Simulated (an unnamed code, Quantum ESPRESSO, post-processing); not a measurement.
# The work function of Rh(100), 5 layers, one monolayer of Se on top sites, level by level, part 5 of 5

How much energy does it take to lift an electron out of Rh(100), 5 layers, one monolayer of Se on top sites, and how far do the settings matter?

Quantum ESPRESSO 7.5; plane-wave DFT, PBE, GBRV ultrasoft pseudopotentials; geometry and cross-check by the unnamed code with PAW datasets.

So far. Step 6 (SCF with pw.x: LDA, GBRV ultrasoft): The upper face goes from 4.259 eV (PBE, GBRV) to 4.539 eV, a change of +0.280 eV. Step 7 (SCF with pw.x: PBE, SSSP efficiency): The upper face goes from 4.259 eV (PBE, GBRV) to 4.246 eV, a change of -0.013 eV.

## Step 8: Ground state: no dipole correction

What happens without any correction? The same slab is run as a plain periodic cell.

Level of this step: plane-wave DFT, PBE, GBRV ultrasoft pseudopotentials (Quantum ESPRESSO 7.5).

The input, nodip.in:

```
&control
  prefix = 'nodip'
  outdir = './out'
  pseudo_dir = './pseudo'
  calculation = 'scf'
  tprnfor = .true.
/
&system
  ibrav = 0
  nat = 6
  ntyp = 2
  ecutwfc = 40
  ecutrho = 200
  occupations = 'smearing'
  smearing = 'mv'
  degauss = 0.02
/
&electrons
  conv_thr = 1e-07
  mixing_beta = 0.4
  electron_maxstep = 120
  mixing_mode = 'local-TF'
/
ATOMIC_SPECIES
  Rh  102.9055  rh_pbe_v1.4.uspp.F.UPF
  Se  78.9710  se_pbe_v1.uspp.F.UPF
CELL_PARAMETERS angstrom
  2.68700576850000 0.00000000000000 0.00000000000000
  0.00000000000000 2.68700576850000 0.00000000000000
  0.00000000000000 0.00000000000000 26.60000000000000
ATOMIC_POSITIONS crystal
  Rh  0.000000000000 0.000000000000 0.312030075200
  Rh  0.500000000000 0.500000000000 0.383458646600
  Rh  0.000000000000 0.000000000000 0.454887218000
  Rh  0.500000000000 0.500000000000 0.528138727010
  Rh  0.000000000000 0.000000000000 0.599954248226
  Se  0.000000000000 0.000000000000 0.690437809363
K_POINTS automatic
  10 10 1 0 0 0
```

Started as:

```console
$ OMP_NUM_THREADS=1 mpirun -n 4 pw.x -nk 4 -in nodip.in > nodip.out
```

What it wrote:

```text
[banner, memory and clock lines left out]
Program PWSCF v.7.5 starts
[citation notice left out]

[...]
Message from routine setup:
[...]
bravais-lattice index     =            0
     lattice parameter (alat)  =       5.0777  a.u.
     unit-cell volume          =    1296.0311 (a.u.)^3
     number of atoms/cell      =            6
     number of atomic types    =            2
     number of electrons       =        81.00
     number of Kohn-Sham states=           49
     kinetic-energy cutoff     =      40.0000  Ry
     charge density cutoff     =     200.0000  Ry
     scf convergence threshold =      1.0E-07
     mixing beta               =       0.4000
     number of iterations used =            8  local-TF  mixing
     Exchange-correlation= SLA  PW   PBE  PBE
                           (   1   4   3   4   0   0   0)

[...]
PseudoPot. # 1 for Rh read from file:
     ./pseudo/rh_pbe_v1.4.uspp.F.UPF
     Pseudo is Ultrasoft + core correction, Zval = 15.0
     Generated by new atomic code, or converted to UPF format
     Using radial grid of  969 points,  7 beta functions with:
                l(1) =   0
                l(2) =   0
                l(3) =   1
                l(4) =   1
                l(5) =   2
                l(6) =   2
                l(7) =   2
     Q(r) pseudized with  8 coefficients,  rinner =    1.200   1.200   1.200
                                                       1.200   1.200

     PseudoPot. # 2 for Se read from file:
     ./pseudo/se_pbe_v1.uspp.F.UPF
     Pseudo is Ultrasoft + core correction, Zval =  6.0
     Generated by new atomic code, or converted to UPF format
     Using radial grid of  877 points,  6 beta functions with:
                l(1) =   0
                l(2) =   0
                l(3) =   1
                l(4) =   1
                l(5) =   2
                l(6) =   2
     Q(r) pseudized with  8 coefficients,  rinner =    1.300   1.300   1.300
                                                       1.300   1.300

     atomic species   valence    mass     pseudopotential
     Rh               15.00   102.90550     Rh( 1.00)
     Se                6.00    78.97100     Se( 1.00)

      8 Sym. Ops. (no inversion) found

[...]
number of k points=    21  Marzari-Vanderbilt smearing, width (Ry)=  0.0200
[...]
Dense  grid:    62047 G-vectors     FFT dimensions: (  24,  24, 240)

     Smooth grid:    44311 G-vectors     FFT dimensions: (  24,  24, 216)

     Initial potential from superposition of free atoms

     starting charge      78.4994, renormalised to      81.0000

     negative rho (up, down):  2.877E-01 0.000E+00
     Starting wfcs are   64 randomized atomic wfcs

     Self-consistent Calculation

     iteration #  1     ecut=    40.00 Ry     beta= 0.40
     Davidson diagonalization with overlap
     ethr =  1.00E-02,  avg # of iterations =  3.7

     negative rho (up, down):  3.061E-01 0.000E+00

     total energy              =    -899.52761589 Ry
     estimated scf accuracy    <     307.33942534 Ry

     iteration #  2     ecut=    40.00 Ry     beta= 0.40
[...]
negative rho (up, down):  3.189E-01 0.000E+00

[...]
total energy              =    -898.72829676 Ry
     estimated scf accuracy    <      74.41948552 Ry

     iteration #  3     ecut=    40.00 Ry     beta= 0.40
[...]
negative rho (up, down):  3.201E-01 0.000E+00

[...]
total energy              =    -899.55998170 Ry
     estimated scf accuracy    <      10.33798424 Ry

     iteration #  4     ecut=    40.00 Ry     beta= 0.40
[...]
negative rho (up, down):  3.249E-01 0.000E+00

[...]
total energy              =    -899.38515049 Ry
     estimated scf accuracy    <       5.51412049 Ry

     iteration #  5     ecut=    40.00 Ry     beta= 0.40
[...]
negative rho (up, down):  3.248E-01 0.000E+00

[...]
total energy              =    -899.51699080 Ry
     estimated scf accuracy    <       1.75347494 Ry

     iteration #  6     ecut=    40.00 Ry     beta= 0.40
[...]
negative rho (up, down):  3.234E-01 0.000E+00

[...]
total energy              =    -899.53719579 Ry
     estimated scf accuracy    <       0.32512890 Ry

[...]
iteration # 23     ecut=    40.00 Ry     beta= 0.40
[...]
negative rho (up, down):  2.967E-01 0.000E+00

[...]
total energy              =    -899.51158676 Ry
     estimated scf accuracy    <       0.00000703 Ry

     iteration # 24     ecut=    40.00 Ry     beta= 0.40
[...]
negative rho (up, down):  2.966E-01 0.000E+00

[...]
total energy              =    -899.51158695 Ry
     estimated scf accuracy    <       0.00000126 Ry

     iteration # 25     ecut=    40.00 Ry     beta= 0.40
[...]
negative rho (up, down):  2.966E-01 0.000E+00

[...]
total energy              =    -899.51158726 Ry
     estimated scf accuracy    <       0.00000012 Ry

     iteration # 26     ecut=    40.00 Ry     beta= 0.40
[...]
negative rho (up, down):  2.965E-01 0.000E+00

[...]
End of self-consistent calculation

          k = 0.0000 0.0000 0.0000 (  5501 PWs)   bands (ev):

   -40.9253 -40.7487 -40.5518 -40.5518 -40.5251 -40.4698 -40.4698 -40.3712
   -40.3712 -40.3429 -40.0808 -40.0808 -39.9231 -39.8993 -39.8993  -9.9969
    -1.4573  -0.5146   0.0320   0.3837   0.4839   0.7986   0.9369   1.1144
     1.7159   2.4354   2.8444   3.2934   3.2934   3.9587   3.9587   4.3501
     4.6274   4.8923   4.9589   4.9589   5.2591   5.6042   5.9899   5.9899
     6.0923   6.2043   6.4920   6.6462   6.7652   6.7652   8.1117   9.0469
     9.0469

          k = 0.0000 0.1000 0.0000 (  5505 PWs)   bands (ev):

   -40.9131 -40.7563 -40.5913 -40.5623 -40.5442 -40.4656 -40.4614 -40.4174
   -40.3715 -40.3380 -40.1149 -40.0787 -39.9362 -39.9186 -39.8969  -9.8270
    -1.2065  -0.3121   0.2034   0.5625   0.6462   0.9487   1.1168   1.2721
     1.8597   2.5194   2.9646   3.2159   3.3552   3.6416   3.9241   4.0790
     4.5593   4.7264   4.8738   4.9723   5.1735   5.5726   5.6203   5.6887
     5.8990   6.2348   6.3323   6.5156   6.8360   7.1549   7.5772   8.9584
     9.1772

[...]
the Fermi energy is     6.0321 ev

!    total energy              =    -899.51158730 Ry
     estimated scf accuracy    <       0.00000005 Ry
     smearing contrib. (-TS)   =      -0.00035622 Ry
     internal energy E=F+TS    =    -899.51123108 Ry

     The total energy is F=E-TS. E is the sum of the following terms:
     one-electron contribution =   -9720.95301768 Ry
     hartree contribution      =    4889.84162806 Ry
     xc contribution           =    -179.33429053 Ry
     ewald contribution        =    4110.93444908 Ry

     convergence has been achieved in  26 iterations

     negative rho (up, down):  2.965E-01 0.000E+00

     Forces acting on atoms (cartesian axes, Ry/au):

     atom    1 type  1   force =     0.00000000    0.00000000    0.01180701
     atom    2 type  1   force =     0.00000000    0.00000000   -0.02224578
     atom    3 type  1   force =     0.00000000    0.00000000    0.01027248
     atom    4 type  1   force =     0.00000000    0.00000000    0.00146768
     atom    5 type  1   force =     0.00000000    0.00000000   -0.00116893
     atom    6 type  2   force =     0.00000000    0.00000000   -0.00013245

     Total force =     0.027264     Total SCF correction =     0.001518

[...]
```

## Step 9: Electrostatic potential

The vacuum level is read from the electrostatic potential (plot_num = 11), averaged over planes.

The input, nodip.pot.in:

```
&inputpp
  prefix = 'nodip'
  outdir = './out'
  filplot = 'nodip.pot.dat'
  plot_num = 11
/
```

Started as:

```console
$ OMP_NUM_THREADS=1 mpirun -n 4 pp.x -in nodip.pot.in > nodip.pot.out
```

The potential energy, planar mean oscillates, so the rows of the table below give means over windows of 1.94 Å about each position, cut where the curve ends. Its maxima inside the range that stand out by 2 % of the span (Å: eV): 9.2: -3.12, 11.2: -3.41, 13.1: -2.65, 15.0: -3.23, 17.2: 1.20. Its minima: 8.3: -15.6, 10.2: -16.0, 12.1: -16.0, 14.1: -16.0, 16.0: -15.8, 18.4: -23.1.

Electrostatic potential energy of an electron; zero at the Fermi level. Table of potential energy, planar mean by z; means over each step:

| z (Å) | potential energy, planar mean (eV) |
| --- | --- |
| 0.97 | 4.73 |
| 2.91 | 4.85 |
| 4.85 | 4.95 |
| 6.79 | 2.39 |
| 8.73 | -9.57 |
| 10.67 | -9.95 |
| 12.61 | -9.63 |
| 14.55 | -9.83 |
| 16.49 | -7.34 |
| 18.43 | -11.5 |
| 20.37 | 3.79 |
| 22.31 | 4.41 |
| 24.25 | 4.53 |
| 26.19 | 4.63 |

The vacuum now slopes by 60 meV/Å: the images' field stands in it, and it also polarises the slab.

## Step 10: All levels side by side

All levels:

| level | upper face (eV) | lower face (eV) | dipole (e Å) | CPU time (s) |
| --- | --- | --- | --- | --- |
| QE PBE GBRV, ESM bc1 | 4.259 | 5.065 | - | - |
| QE PBE SPMS norm-conserving, ESM bc1 | 4.264 | 5.079 | - | - |
| QE LDA GBRV ultrasoft, ESM bc1 | 4.539 | 5.468 | - | - |
| QE PBE SSSP efficiency, ESM bc1 | 4.246 | 5.074 | - | - |
| QE PBE GBRV, periodic uncorrected (sloping vacuum, so no single level) | 4.507 | 4.827 | - | - |
| unnamed-code PBE PAW, sawtooth (time of the whole relaxation) | 4.252 | 5.072 | 0.03269 | 101.3 |

The times are CPU seconds on a shared host.

## Step 11: SCF with pw.x, with smearing = gaussian and degauss = 0.01

How much does a setting matter? One run is repeated with a change.

The input, esm.w0.in:

```
&control
  prefix = 'esm.w0'
  outdir = './out'
  pseudo_dir = './pseudo'
  calculation = 'scf'
  tprnfor = .true.
/
&system
  ibrav = 0
  nat = 6
  ntyp = 2
  ecutwfc = 40
  ecutrho = 200
  occupations = 'smearing'
  smearing = 'gaussian'
  degauss = 0.01
  assume_isolated = 'esm'
  esm_bc = 'bc1'
/
&electrons
  conv_thr = 1e-07
  mixing_beta = 0.4
  electron_maxstep = 120
  mixing_mode = 'local-TF'
/
ATOMIC_SPECIES
  Rh  102.9055  rh_pbe_v1.4.uspp.F.UPF
  Se  78.9710  se_pbe_v1.uspp.F.UPF
CELL_PARAMETERS angstrom
  2.68700576850000 0.00000000000000 0.00000000000000
  0.00000000000000 2.68700576850000 0.00000000000000
  0.00000000000000 0.00000000000000 26.60000000000000
ATOMIC_POSITIONS crystal
  Rh  0.000000000000 0.000000000000 -0.189203867081
  Rh  0.500000000000 0.500000000000 -0.117775295681
  Rh  0.000000000000 0.000000000000 -0.046346724281
  Rh  0.500000000000 0.500000000000 0.026904784729
  Rh  0.000000000000 0.000000000000 0.098720305945
  Se  0.000000000000 0.000000000000 0.189203867081
K_POINTS automatic
  10 10 1 0 0 0
```

Started as:

```console
$ OMP_NUM_THREADS=1 mpirun -n 4 pw.x -nk 4 -in esm.w0.in > esm.w0.out
```

What it wrote:

```text
[banner, memory and clock lines left out]
Program PWSCF v.7.5 starts
[citation notice left out]

[...]
Message from routine setup:
[...]
bravais-lattice index     =            0
     lattice parameter (alat)  =       5.0777  a.u.
     unit-cell volume          =    1296.0311 (a.u.)^3
     number of atoms/cell      =            6
     number of atomic types    =            2
     number of electrons       =        81.00
     number of Kohn-Sham states=           49
     kinetic-energy cutoff     =      40.0000  Ry
     charge density cutoff     =     200.0000  Ry
     scf convergence threshold =      1.0E-07
     mixing beta               =       0.4000
     number of iterations used =            8  local-TF  mixing
     Exchange-correlation= SLA  PW   PBE  PBE
                           (   1   4   3   4   0   0   0)

     Effective Screening Medium Method
     Boundary Conditions: Vacuum-Slab-Vacuum
     total charge in unit cell        =   0.0000
     grid points for fit at edges     =        4

[...]
PseudoPot. # 1 for Rh read from file:
     ./pseudo/rh_pbe_v1.4.uspp.F.UPF
     Pseudo is Ultrasoft + core correction, Zval = 15.0
     Generated by new atomic code, or converted to UPF format
     Using radial grid of  969 points,  7 beta functions with:
                l(1) =   0
                l(2) =   0
                l(3) =   1
                l(4) =   1
                l(5) =   2
                l(6) =   2
                l(7) =   2
     Q(r) pseudized with  8 coefficients,  rinner =    1.200   1.200   1.200
                                                       1.200   1.200

     PseudoPot. # 2 for Se read from file:
     ./pseudo/se_pbe_v1.uspp.F.UPF
     Pseudo is Ultrasoft + core correction, Zval =  6.0
     Generated by new atomic code, or converted to UPF format
     Using radial grid of  877 points,  6 beta functions with:
                l(1) =   0
                l(2) =   0
                l(3) =   1
                l(4) =   1
                l(5) =   2
                l(6) =   2
     Q(r) pseudized with  8 coefficients,  rinner =    1.300   1.300   1.300
                                                       1.300   1.300

     atomic species   valence    mass     pseudopotential
     Rh               15.00   102.90550     Rh( 1.00)
     Se                6.00    78.97100     Se( 1.00)

      8 Sym. Ops. (no inversion) found

[...]
number of k points=    21  Gaussian smearing, width (Ry)=  0.0100
[...]
Dense  grid:    62047 G-vectors     FFT dimensions: (  24,  24, 240)

     Smooth grid:    44311 G-vectors     FFT dimensions: (  24,  24, 216)

     Initial potential from superposition of free atoms

     starting charge      78.4994, renormalised to      81.0000

     negative rho (up, down):  2.833E-01 0.000E+00
     Starting wfcs are   64 randomized atomic wfcs

     Self-consistent Calculation

     iteration #  1     ecut=    40.00 Ry     beta= 0.40
     Davidson diagonalization with overlap
     c_bands:  2 eigenvalues not converged
     c_bands:  3 eigenvalues not converged
     c_bands:  3 eigenvalues not converged
     c_bands:  4 eigenvalues not converged
     ethr =  1.00E-02,  avg # of iterations = 14.4

     negative rho (up, down):  3.564E-01 0.000E+00

     total energy              =    -887.84421587 Ry
     estimated scf accuracy    <     628.37449510 Ry

     iteration #  2     ecut=    40.00 Ry     beta= 0.40
[...]
negative rho (up, down):  3.449E-01 0.000E+00

[...]
total energy              =    -896.55179131 Ry
     estimated scf accuracy    <      71.01420965 Ry

     iteration #  3     ecut=    40.00 Ry     beta= 0.40
[...]
negative rho (up, down):  3.390E-01 0.000E+00

[...]
total energy              =    -894.70336172 Ry
     estimated scf accuracy    <      43.48912320 Ry

     iteration #  4     ecut=    40.00 Ry     beta= 0.40
[...]
c_bands:  1 eigenvalues not converged
     c_bands:  3 eigenvalues not converged
     c_bands:  4 eigenvalues not converged
[...]
negative rho (up, down):  3.174E-01 0.000E+00

[...]
total energy              =    -899.55090288 Ry
     estimated scf accuracy    <      56.72720225 Ry

     iteration #  5     ecut=    40.00 Ry     beta= 0.40
[...]
negative rho (up, down):  3.171E-01 0.000E+00

[...]
total energy              =    -899.61522048 Ry
     estimated scf accuracy    <      13.33727706 Ry

     iteration #  6     ecut=    40.00 Ry     beta= 0.40
[...]
negative rho (up, down):  3.049E-01 0.000E+00

[...]
total energy              =    -898.18860599 Ry
     estimated scf accuracy    <       8.54366910 Ry

[...]
iteration # 45     ecut=    40.00 Ry     beta= 0.40
[...]
negative rho (up, down):  2.917E-01 0.000E+00

[...]
total energy              =    -899.51435453 Ry
     estimated scf accuracy    <       0.00000439 Ry

     iteration # 46     ecut=    40.00 Ry     beta= 0.40
[...]
negative rho (up, down):  2.918E-01 0.000E+00

[...]
total energy              =    -899.51428990 Ry
     estimated scf accuracy    <       0.00000451 Ry

     iteration # 47     ecut=    40.00 Ry     beta= 0.40
[...]
negative rho (up, down):  2.918E-01 0.000E+00

[...]
total energy              =    -899.51429578 Ry
     estimated scf accuracy    <       0.00000057 Ry

     iteration # 48     ecut=    40.00 Ry     beta= 0.40
[...]
negative rho (up, down):  2.918E-01 0.000E+00

[...]
End of self-consistent calculation

          k = 0.0000 0.0000 0.0000 (  5501 PWs)   bands (ev):

   -51.6362 -51.4539 -51.2637 -51.2637 -51.2370 -51.1748 -51.1748 -51.0822
   -51.0822 -51.0486 -50.7951 -50.7951 -50.6323 -50.6061 -50.6061 -20.6967
   -12.1685 -11.2244 -10.6810 -10.3278 -10.2235  -9.9125  -9.7718  -9.5967
    -8.9972  -8.2741  -7.8664  -7.4170  -7.4170  -6.7492  -6.7492  -6.3574
    -6.0839  -5.8143  -5.7521  -5.7521  -5.4525  -5.1038  -4.7169  -4.7169
    -4.6218  -4.4987  -4.2194  -4.0643  -3.9442  -3.9442  -2.5870  -1.6525
    -1.6523

          k = 0.0000 0.1000 0.0000 (  5505 PWs)   bands (ev):

   -51.6242 -51.4620 -51.3030 -51.2696 -51.2561 -51.1717 -51.1707 -51.1271
   -51.0824 -51.0441 -50.8291 -50.7931 -50.6433 -50.6276 -50.6037 -20.5268
   -11.9177 -11.0218 -10.5096 -10.1487 -10.0613  -9.7620  -9.5924  -9.4390
    -8.8533  -8.1903  -7.7460  -7.4945  -7.3554  -7.0667  -6.7841  -6.6302
    -6.1499  -5.9840  -5.8368  -5.7346  -5.5365  -5.1388  -5.0870  -5.0219
    -4.8070  -4.4737  -4.3790  -4.1949  -3.8740  -3.5480  -3.1238  -1.7511
    -1.5221

[...]
the Fermi energy is    -4.6800 ev

!    total energy              =    -899.51424728 Ry
     estimated scf accuracy    <       0.00000008 Ry
     smearing contrib. (-TS)   =      -0.00596570 Ry
     internal energy E=F+TS    =    -899.50828158 Ry

     The total energy is F=E-TS. E is the sum of the following terms:
     one-electron contribution =   21438.76459744 Ry
     hartree contribution      =  -10721.90259911 Ry
     xc contribution           =    -179.33639227 Ry
     ewald contribution        =  -11437.03388764 Ry

     convergence has been achieved in  48 iterations

     negative rho (up, down):  2.918E-01 0.000E+00

     Forces acting on atoms (cartesian axes, Ry/au):

     atom    1 type  1   force =     0.00000000    0.00000000    0.01050761
     atom    2 type  1   force =     0.00000000    0.00000000   -0.02067294
     atom    3 type  1   force =     0.00000000    0.00000000    0.00980887
     atom    4 type  1   force =     0.00000000    0.00000000    0.00022126
     atom    5 type  1   force =     0.00000000    0.00000000   -0.00011200
     atom    6 type  2   force =     0.00000000    0.00000000    0.00028805

     Total force =     0.025182     Total SCF correction =     0.002467

[...]
```

Beside the run it was changed from:

| quantity | this run | unchanged run | difference |
| --- | --- | --- | --- |
| vacuum line at the upper end of the cell, over the Fermi level (eV) | 4.258 | 4.259 | -3.2e-4 |
| vacuum line at the lower end of the cell, over the Fermi level (eV) | 5.102 | 5.065 | 0.036 |
| free energy (eV) | -12238.51 | -12238.48 | -0.037 |
| SCF iterations | 48 | 53 |  |

The free energy moves by -6.2 meV an atom.

The free energy holds the smearing's entropy term, so it moves with degauss by construction.

Levels move by up to 36 meV, a modest change.

## Step 12: What came out

```
covered face by ESM    : 4.26 eV
covered face by the unnamed code : 4.25 eV
```

In words: At the first level (PBE, GBRV ultrasoft) the work function comes to 4.26 eV on the upper face and 5.07 eV on the lower. Over the levels tried, the uncorrected run apart, the upper face spans 4.25 eV (QE PBE SSSP efficiency, ESM bc1) to 4.54 eV (QE LDA GBRV ultrasoft, ESM bc1). Without a correction the vacuum potential slopes by 60 meV/Å, so no single vacuum level can be read. The unnamed code ran with Fermi-Dirac smearing of 0.1 eV against cold smearing of 0.02 Ry, which alone can move a level by some tens of meV. With 10×10 points and so few layers the values hold to some 0.05 to 0.1 eV. The slab is cut at a tabulated measured bulk lattice constant, given to two decimals. A full 1×1 monolayer may not be the stable structure at this coverage.

[Logs are printed without paths, hosts, clocks, repeated set-up lines and the standing remarks that a program may print on its own settings, such as how far it seeks lower states.]

[Hosts, paths, dates, database ids (printed as entryN), source tags and the programs' standing remarks are cut or masked in the printed files.]

[Maps of the electrostatic potential energy from the unnamed code leave out the sawtooth potential of an applied field or a dipole correction, so their vacuum need not be flat; planar profiles and work functions include it.]
